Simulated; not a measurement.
# Simulated STM of Al(100)-c(2x2)-Cu surface alloy

What would an STM show on Al(100)-c(2x2)-Cu surface alloy at several biases?

Method: plane-wave DFT, LDA, built-in PAW, in the first sound run; inputs show where later runs differ.

This is a report of a sequence of runs, with most program output left out.

## (1) The starting structure

The cell holds 8 atoms: 7 Al and 1 Cu. Its edges and angles: a = 4.050 Å, b = 4.050 Å, c = 23.551 Å, α = 90.0°, β = 90.0°, γ = 90.0°. Vacuum lies along c.

## (2) Relaxation

The structure is relaxed first, because levels and dipoles at a surface follow the positions of the outer atoms.

Contents of input.yaml:

```yaml
crystal:
  lattice:
    - [4.05, 0.0, 0.0]
    - [0.0, 4.05, 0.0]
    - [0.0, 0.0, 23.551]
  atoms:
    - { symbol: Al, position: [0.0, 0.5, 0.3609188569] }
    - { symbol: Al, position: [0.5, 0.0, 0.3609188569] }
    - { symbol: Al, position: [0.0, 0.0, 0.446902467] }
    - { symbol: Al, position: [0.5, 0.5, 0.446902467] }
    - { symbol: Al, position: [0.0, 0.5, 0.532886077] }
    - { symbol: Al, position: [0.5, 0.0, 0.532886077] }
    - { symbol: Al, position: [0.0, 0.0, 0.6188696871] }
    - { symbol: Cu, position: [0.5, 0.5, 0.6390811431] }
kpoints:
  mp_grid: { grid: [7, 7, 1] }
hamiltonian:
  xc: lda
scf:
  occupations: { method: fermi_dirac, width: 0.1 }
  convergence: { dr2_threshold: 1.0e-08 }
efield:
  axis: 3
  dipole_correction: true
  ramp_position: 0.97
  ramp_width: 0.06
relax:
  f_tol: 0.015
  max_steps: 90
  constraints: [{ sites: [0, 1, 2, 3] }]
output:
  write_potential: true
  write_density: true
  volumetric_format: npy
```

Run with:

```console
> dft run input.yaml --threads 2 --pin off --max-ram 3072MiB --backend cpu --events-out ev --progress --plain --runs-dir out
```

The job ended after 74 s (2 threads of Arm Neoverse N1, shared host; peak memory 0.49 GiB).

The steps of the relaxation:

```csv
step,energy less that of the first step (eV),largest force component (eV/Å)
1,0.0000,1.2675
2,-0.2995,1.2744
3,-0.5745,1.1681
4,-0.7918,0.8659
5,-0.9075,0.6190
6,-0.9711,0.1080
7,-0.9741,0.0089
```

Forces are held to the 8 operations that the run works with; a distortion that breaks them can't arise in this run.

The atoms that moved most (Å):

```csv
atom,dx,dy,dz,length
Cu8,0.000,0.000,-1.001,1.001
Al7,0.000,0.000,-0.064,0.064
Al5,0.000,0.000,0.021,0.021
Al6,0.000,0.000,0.021,0.021
```

Numbers from this step:

```
energy at zero smearing        : -10143.3104 eV
work function, upper face      : 4.562 eV
work function, lower face      : 4.526 eV
dipole along the normal        : -0.003293 e·Å
step between the vacuum levels : 0.03634 eV
```

The relaxation took 7 steps and lowered the energy by 0.97 eV; the largest force on the free atoms ends at 0.0089 eV/Å.

The work function of the upper face is 4.56 eV.

## (3) Images and spectra

This step: plane-wave DFT, LDA, built-in PAW; Tersoff-Hamann images.

In the Tersoff-Hamann model the current follows the density of the states between the Fermi level and the bias, at the tip's place. That density is a faint tail, so the mesh is dense, empty bands are added and converged tightly, and narrow windows give the spectrum.

Contents of input.yaml:

```yaml
crystal:
  lattice:
    - [4.05, 0.0, 0.0]
    - [0.0, 4.05, 0.0]
    - [0.0, 0.0, 23.551]
  atoms:
    - { symbol: Al, position: [0.0, 0.5, 0.3609188569] }
    - { symbol: Al, position: [0.5, 0.0, 0.3609188569] }
    - { symbol: Al, position: [0.0, 0.0, 0.446902467] }
    - { symbol: Al, position: [0.5, 0.5, 0.446902467] }
    - { symbol: Al, position: [0.0, 0.5, 0.5337746468] }
    - { symbol: Al, position: [0.5, 0.0, 0.5337746468] }
    - { symbol: Al, position: [0.0, 0.0, 0.616137449] }
    - { symbol: Cu, position: [0.5, 0.5, 0.5965643797] }
kpoints:
  mp_grid: { grid: [16, 16, 1] }
hamiltonian:
  xc: lda
scf:
  occupations: { method: fermi_dirac, width: 0.05 }
  convergence: { dr2_threshold: 1.0e-09 }
  n_extra_bands: 18
efield:
  axis: 3
  dipole_correction: true
  ramp_position: 0.97
  ramp_width: 0.06
output:
  band_densities:
    - { e_range: [-0.2, 0] }
    - { e_range: [-0.7, 0] }
    - { e_range: [-1.5, 0] }
    - { e_range: [0, 0.2] }
    - { e_range: [0, 0.7] }
    - { e_range: [0, 1.5] }
    - { e_range: [-2.0, -1.8] }
    - { e_range: [-1.8, -1.6] }
    - { e_range: [-1.6, -1.4] }
    - { e_range: [-1.4, -1.2] }
    - { e_range: [-1.2, -1.0] }
    - { e_range: [-1.0, -0.8] }
    - { e_range: [-0.8, -0.6] }
    - { e_range: [-0.6, -0.4] }
    - { e_range: [-0.4, -0.2] }
    - { e_range: [0.2, 0.4] }
    - { e_range: [0.4, 0.6] }
    - { e_range: [0.6, 0.8] }
    - { e_range: [0.8, 1.0] }
    - { e_range: [1.0, 1.2] }
    - { e_range: [1.2, 1.4] }
    - { e_range: [1.4, 1.6] }
    - { e_range: [1.6, 1.8] }
    - { e_range: [1.8, 2.0] }
  band_residual_tolerance: 0.0001
  dos: { projected: true, e_range: [-5, 4] }
  write_potential: true
  write_density: true
  volumetric_format: npy
```

Wall time 88 s (2 threads); peak memory 1 GiB.

Numbers from this step:

```
energy at zero smearing        : -10143.2879 eV
work function, upper face      : 4.582 eV
work function, lower face      : 4.522 eV
dipole along the normal        : -0.005429 e·Å
decay constant at -0.2 V       : 1.205 Å⁻¹
decay constant at -0.7 V       : 1.206 Å⁻¹
decay constant at -1.5 V       : 1.209 Å⁻¹
decay constant at +0.2 V       : 1.193 Å⁻¹
decay constant at +0.7 V       : 1.200 Å⁻¹
decay constant at +1.5 V       : 1.207 Å⁻¹
step between the vacuum levels : 0.05989 eV
```

Tip height over the top atom over a1 and a2. Constant current at the density 5.345e-04 e/Å^3, sample bias +1.5 V.

Ten even steps from '_' (2.82 Å) to '@' (3.25 Å), each cell a mean:
```
@@@@@@@@%%%%##****++==--::..........::--==++****##%%%%@@@@@@
@@@@@@@@%%%%##**++====--::..........::--====++**##%%%%@@@@@@
@@@@%%%%%%##****++==--::::....__....::::--==++****##%%%%%%@@
%%%%%%####****++====--::....______....::--====++****####%%%%
######******++====--::::....______....::::--====++******####
******++++++==----::::....__________....::::----==++++++****
==========------::::....______________....::::------========
----------::::::......__________________......::::::--------
::::::::::........__________________________........::::::::
..............__________________________________............
........______________________________________________......
............______________________________________..........
::::::..........______________________________..........::::
------::::::::......______________________......::::::::----
==========----::::......______________......::::----========
++++++++++====----::::....__________....::::----====++++++++
##********++++==----::....__________....::----==++++********
%%%%######****++==----::....______....::----==++****######%%
%%%%%%%%####****++==--::::....__....::::--==++****####%%%%%%
@@@@@@%%%%####**++==----::..........::----==++**####%%%%@@@@
@@@@@@@@%%%%##****++==--::..........::--==++****##%%%%@@@@@@
@@@@@@@@@@%%####**++==--::..........::--==++**####%%@@@@@@@@
```
Columns: a1 from 0 to 0.967; rows upwards: a2 from 0 to 0.967.

Tip height over the top atom over a1 and a2. Constant current at the density 4.306e-06 e/Å^3, sample bias +1.5 V.

Ten even steps from '0' (4.90 Å) to '9' (5.12 Å), each cell a mean:
```
999988776554332223345567788999
999988766544332223344566788999
998887765543322222334556778889
888777655443222222234455677788
777766554432221112223445566777
666655443322211111222334455666
555544433221111011112233444555
444443322211100000111222334444
333332221110000000001112223333
333222211100000000000111222233
222222211100000000000111222222
333222211100000000000111222233
333332221110000000001112223333
444433322111000000011122333444
555444333221110001112233344455
666555443322111111122334455566
777666554332221112223345566677
888776655433222222233455667788
888887765543322222334556778888
999988766544332223344566788999
999988776544332223344567788999
999998776554333233345567789999
```
Columns: a1 from 0 to 0.967; rows upwards: a2 from 0 to 0.967.

Tip height over the top atom over a1 and a2. Constant current at the density 5.775e-07 e/Å^3, sample bias -0.2 V.

Ten even steps from '0' (4.82 Å) to '9' (5.14 Å), each cell a mean:
```
999998887665554445556678889999
999998877665544444556677889999
999888776655444444455667788899
888887766554443334445566778888
888777665544333333344556677788
777766655443322222334455666777
666665544332221112223344556666
666555443322111111122334455566
555544433221100000112233444555
554444332211000000011223344445
444443332211000000011223334444
554444332211000000011223344445
555544332211100000111223344555
555554443221111011112234445555
666665544332211111223344556666
777666554433222222233445566677
887777665544333333344556677778
888887766554433333445566778888
999888776655444444455667788899
999988877665544444556677888999
999998877665554445556677889999
999998887766555455566778889999
```
Columns: a1 from 0 to 0.967; rows upwards: a2 from 0 to 0.967.

Tip height over the top atom over a1 and a2. Constant current at the density 2.578e-04 e/Å^3, sample bias -0.7 V.

Values in Å, 12 rows by 16 columns, each cell a mean:
```
3.22 3.21 3.18 3.14 3.08 3.02 2.96 2.92 2.91 2.93 2.99 3.05 3.11 3.16 3.20 3.22
3.19 3.17 3.15 3.10 3.05 2.99 2.94 2.90 2.89 2.91 2.96 3.02 3.08 3.13 3.16 3.18
3.12 3.11 3.08 3.05 3.00 2.94 2.90 2.86 2.86 2.88 2.92 2.97 3.02 3.06 3.10 3.12
3.05 3.03 3.01 2.98 2.93 2.89 2.85 2.83 2.82 2.84 2.87 2.91 2.95 2.99 3.02 3.04
2.96 2.95 2.93 2.91 2.87 2.84 2.81 2.80 2.79 2.80 2.83 2.86 2.89 2.92 2.94 2.96
2.92 2.91 2.89 2.87 2.84 2.82 2.80 2.78 2.78 2.79 2.80 2.83 2.85 2.88 2.90 2.91
2.93 2.92 2.90 2.88 2.85 2.82 2.80 2.79 2.78 2.79 2.81 2.84 2.86 2.89 2.91 2.93
2.99 2.98 2.96 2.93 2.89 2.86 2.83 2.81 2.80 2.82 2.84 2.88 2.91 2.95 2.97 2.99
3.08 3.07 3.04 3.01 2.96 2.91 2.87 2.84 2.84 2.85 2.89 2.94 2.98 3.02 3.06 3.07
3.15 3.14 3.11 3.07 3.02 2.96 2.91 2.88 2.87 2.89 2.94 2.99 3.04 3.09 3.13 3.15
3.20 3.19 3.16 3.12 3.07 3.01 2.95 2.91 2.90 2.92 2.97 3.03 3.09 3.14 3.18 3.20
3.23 3.22 3.19 3.14 3.09 3.02 2.96 2.92 2.91 2.94 2.99 3.05 3.11 3.16 3.20 3.22
```
Columns: a1 from 0 to 0.967; rows upwards: a2 from 0 to 0.967.

Density over a1 and a2. Constant height 5 Å over the top atom, sample bias -1.5 V.

Ten even steps from '_' (3.05 × 1e-6 e/Å³) to '@' (4.60 × 1e-6 e/Å³), each cell a mean:
```
@@@@@@@@%%%%####**++++====----------====++++**####%%%%@@@@@@
@@@@@@%%%%%%##****++====--------------====++****##%%%%%%@@@@
@@%%%%%%%%##****++++==--------::--------==++++****##%%%%%%%%
%%%%######****++++==------::::::::::------==++++****######%%
######******++++==----::::::::::::::::::----==++++******####
******++++++====----::::::..........::::::----====++++++****
++++++++====------::::..................::::------====++++++
==========----::::::......__________......::::::----========
====--------::::::....__________________....::::::--------==
----------::::::......__________________......::::::--------
--------::::::......______________________......::::::------
----------::::::....______________________....::::::--------
------------::::......__________________......::::----------
========------::::......______________......::::------======
++++++======----::::::..................::::::----======++++
****++++++======----::::..............::::----======++++++**
####******++++====----::::::::..::::::::----====++++******##
%%########****++====----::::::::::::::----====++****########
%%%%%%%%####****++====------::::::------====++****####%%%%%%
@@@@@@%%%%####****++====--------------====++****####%%%%@@@@
@@@@@@@@%%%%##****++++====----------====++++****##%%%%@@@@@@
@@@@@@@@%%%%####**++++====----------====++++**####%%%%@@@@@@
```
Columns: a1 from 0 to 0.967; rows upwards: a2 from 0 to 0.967.

Local density of states 4 A over the top atom against energy, zero at the Fermi level; values in e/(Å³ eV):

```
energy (eV)  mean over the cell  over Cu (atom 8)  over Al (atom 7)
      -1.90              4.2e-6            4.1e-6            4.7e-6
      -1.70              5.0e-6            4.4e-6            6.6e-6
      -1.50              4.0e-6            2.4e-6            7.1e-6
      -1.30              8.0e-6            5.0e-6            1.3e-5
      -1.10              4.1e-5            3.5e-5            5.1e-5
      -0.90              2.4e-5            1.8e-5            3.3e-5
      -0.70              3.5e-5            3.0e-5            4.7e-5
      -0.50              3.9e-5            3.2e-5            5.2e-5
      -0.30              3.2e-5            2.1e-5            5.0e-5
      -0.10              3.3e-5            1.9e-5            5.6e-5
       0.10              3.3e-5            3.0e-5            4.1e-5
       0.30              4.9e-5            3.6e-5            7.4e-5
       0.50              4.1e-5            2.8e-5            6.5e-5
       0.70              3.6e-5            1.3e-5            7.4e-5
       0.90              4.0e-5            2.0e-5            7.8e-5
       1.10              2.3e-5            8.8e-6            5.5e-5
       1.30              1.8e-5            3.3e-5            2.3e-6
       1.50              1.5e-5            2.1e-5            1.4e-5
       1.70              5.1e-5            7.6e-5            4.2e-5
       1.90              3.1e-5            4.8e-5            2.8e-5
```

States from 0 to 0.7 eV. Table of planar mean of the window's density by height over the top atom:

```
height over the top atom (Å)  planar mean of the window's density (e/Å³)
                        1.50                                     0.00709
                        1.75                                     0.00452
                        2.00                                     0.00278
                        2.25                                     0.00166
                        2.50                                      9.7e-4
                        2.75                                      5.6e-4
                        3.00                                      3.2e-4
                        3.25                                      1.8e-4
                        3.50                                      9.8e-5
                        3.75                                      5.4e-5
                        4.00                                      3.0e-5
                        4.25                                      1.6e-5
                        4.50                                      8.9e-6
                        4.75                                      4.8e-6
                        5.00                                      2.6e-6
                        5.25                                      1.4e-6
                        5.50                                      7.6e-7
                        5.75                                      4.1e-7
                        6.00                                      2.2e-7
                        6.25                                      1.2e-7
                        6.50                                      6.5e-8
                        6.75                                      3.5e-8
                        7.00                                      1.9e-8
                        7.25                                      1.1e-8
```

Projected DOS per atom over height of the atomic layer and energy from the Fermi level. Layers: Al2 Al2 Al2 Cu Al from below.

Ten even steps from '_' (0.1 states/eV) to '@' (10.0 states/eV), each cell a mean:
```
__________
__________
__________
__________
__________
__________
__________
__________
__________
__________
__________
__________
__________
__________
__________
__________
______..__
______++__
______@@__
______::__
__________
__________
```
Columns: height of the atomic layer (Å) from 8.5 to 14.5 (not evenly spaced); rows upwards: energy from the Fermi level (eV) from -4.97 to 3.92.

Band density in the ca plane at fractional y = 0.500, with atoms of Al and Cu within 0.2 Å of it.

Values in units of 1e-2 Å⁻³, 6 rows by 16 columns, each cell a mean:
```
0.0 0.1 0.5 0.3 0.5 0.4 0.6 0.3 0.4 0.2 0.1 0.0 0.0 0.0 0.0 0.0
0.0 0.1 0.4 0.4 0.5 0.5 0.7 0.4 0.4 0.3 0.1 0.0 0.0 0.0 0.0 0.0
0.0 0.1 0.2 0.3 0.4 0.2 0.7 0.2 2.7 2.3 0.1 0.0 0.0 0.0 0.0 0.0
0.0 0.1 0.3 0.3 0.5 0.3 0.7 0.3 1.6 1.4 0.1 0.0 0.0 0.0 0.0 0.0
0.0 0.1 0.4 0.5 0.5 0.5 0.7 0.4 0.4 0.3 0.1 0.0 0.0 0.0 0.0 0.0
0.0 0.1 0.5 0.2 0.5 0.4 0.6 0.2 0.4 0.2 0.1 0.0 0.0 0.0 0.0 0.0
```
Columns run along c (16.0 Å, from fractional 0.23 to 0.90 of the cell), rows up along a (4.0 Å). Atoms in or near the plane, at fractional coordinates: Al at (0.36, 0.00), Al at (0.45, 0.50), Al at (0.53, 0.00), Cu at (0.60, 0.50).

Band density in the ca plane at fractional y = 0.500, with atoms of Al and Cu within 0.2 Å of it.

Ten steps, logarithmic in the rise over the least value, from '0' (0.00 Å⁻³) to '9' (0.37 Å⁻³), each cell a mean:
```
00012344222333333443223322222110000000000000
00012344433443333443333332222110000000000000
00011234433344334443333333332110000000000000
00001223333344334443323344432110000000000000
00001222222343223443223697432110000000000000
00001222222343223443223798432110000000000000
00001223323343224443223576432110000000000000
00011233333344334443333333332110000000000000
00011234433443334444333333322110000000000000
00012344323433333443223322222110000000000000
00012344212333333442123322221110000000000000
```
Columns run along c (16.0 Å, from fractional 0.23 to 0.90 of the cell), rows up along a (4.0 Å). Atoms in or near the plane, at fractional coordinates: Al at (0.36, 0.00), Al at (0.45, 0.50), Al at (0.53, 0.00), Cu at (0.60, 0.50).

Band density in the ca plane at fractional y = 0.500, with atoms of Al and Cu within 0.2 Å of it.

Values in units of 1e-1 Å⁻³, 6 rows by 16 columns, each cell a mean:
```
0.0 0.1 0.5 0.2 0.4 0.3 0.4 0.2 0.3 0.2 0.1 0.0 0.0 0.0 0.0 0.0
0.0 0.1 0.3 0.4 0.4 0.4 0.4 0.3 0.3 0.3 0.1 0.0 0.0 0.0 0.0 0.0
0.0 0.1 0.2 0.2 0.4 0.2 0.4 0.2 2.6 2.2 0.2 0.0 0.0 0.0 0.0 0.0
0.0 0.1 0.2 0.2 0.4 0.2 0.4 0.2 1.5 1.4 0.2 0.0 0.0 0.0 0.0 0.0
0.0 0.1 0.4 0.4 0.4 0.4 0.4 0.3 0.3 0.3 0.1 0.0 0.0 0.0 0.0 0.0
0.0 0.1 0.5 0.2 0.3 0.2 0.4 0.1 0.3 0.1 0.1 0.0 0.0 0.0 0.0 0.0
```
Columns run along c (16.0 Å, from fractional 0.23 to 0.90 of the cell), rows up along a (4.0 Å). Atoms in or near the plane, at fractional coordinates: Al at (0.36, 0.00), Al at (0.45, 0.50), Al at (0.53, 0.00), Cu at (0.60, 0.50).

By hand: a state at energy E under a flat barrier decays with κ = 0.512 √(barrier in eV) Å⁻¹. For the window at +0.2 V the mean barrier is 4.58 − (+0.10) = 4.48 eV, so κ = 1.08 Å⁻¹ for states at the zone centre; the fit gives 1.19 Å⁻¹. It is larger, as for states with momentum along the surface, which decay faster.

Over the biases and setpoints the corrugation runs from 0.070 to 0.69 Å.

## (4) Varying the input

A run with a changed input: it repeats the earlier run that gave the images with kpoints.mp_grid.grid from [16, 16, 1] to [4, 4, 1]; its output block differs too.

input.yaml, the sections that differ from step 3:

```yaml
kpoints:
  mp_grid: { grid: [4, 4, 1] }
output:
  band_densities: [{ e_range: [-0.7, 0] }, { e_range: [0, 0.7] }]
  write_potential: true
  write_density: true
  volumetric_format: npy
# crystal, hamiltonian, scf, efield: as in step 3
```

Wall time 11 s (2 threads); peak memory 0.51 GiB; 19 s of CPU time.

```csv
quantity,this run,earlier run,difference
"work function, upper face (eV)",4.630,4.582,0.048
dipole along the normal (e·Å),7.86e-4,-0.005429,0.0062
decay constant at -0.7 V (Å⁻¹),1.178,1.206,-0.028
"corrugation at -0.7 V, setpoint from 3 Å (Å)",0.1816,0.4542,-0.27
decay constant at +0.7 V (Å⁻¹),1.182,1.200,-0.018
"corrugation at +0.7 V, setpoint from 3 Å (Å)",0.5265,0.4313,0.095
```

What moves beyond 0.01 in its unit (for the dipole 0.5 % and 5e-5 e·Å, for corrugations under 0.1 Å a tenth of their size): dipole along the normal (+0.00621 e·Å), corrugation at -0.7 V, setpoint from 3 Å (-0.273 Å), corrugation at +0.7 V, setpoint from 3 Å (+0.0953 Å), work function, upper face (+0.0481 eV) and decay constant at -0.7 V (-0.028 Å⁻¹), among others.

The change shows in the results, which are not taken further.

(Continued in part 2 of 2.)

[Logs are printed without paths, hosts, clocks, repeated set-up lines and the standing remarks that a program may print on its own settings, such as how far it seeks lower states.]

[Hosts, paths, dates, database ids (printed as entryN), source tags and the programs' standing remarks are cut or masked in the printed files.]
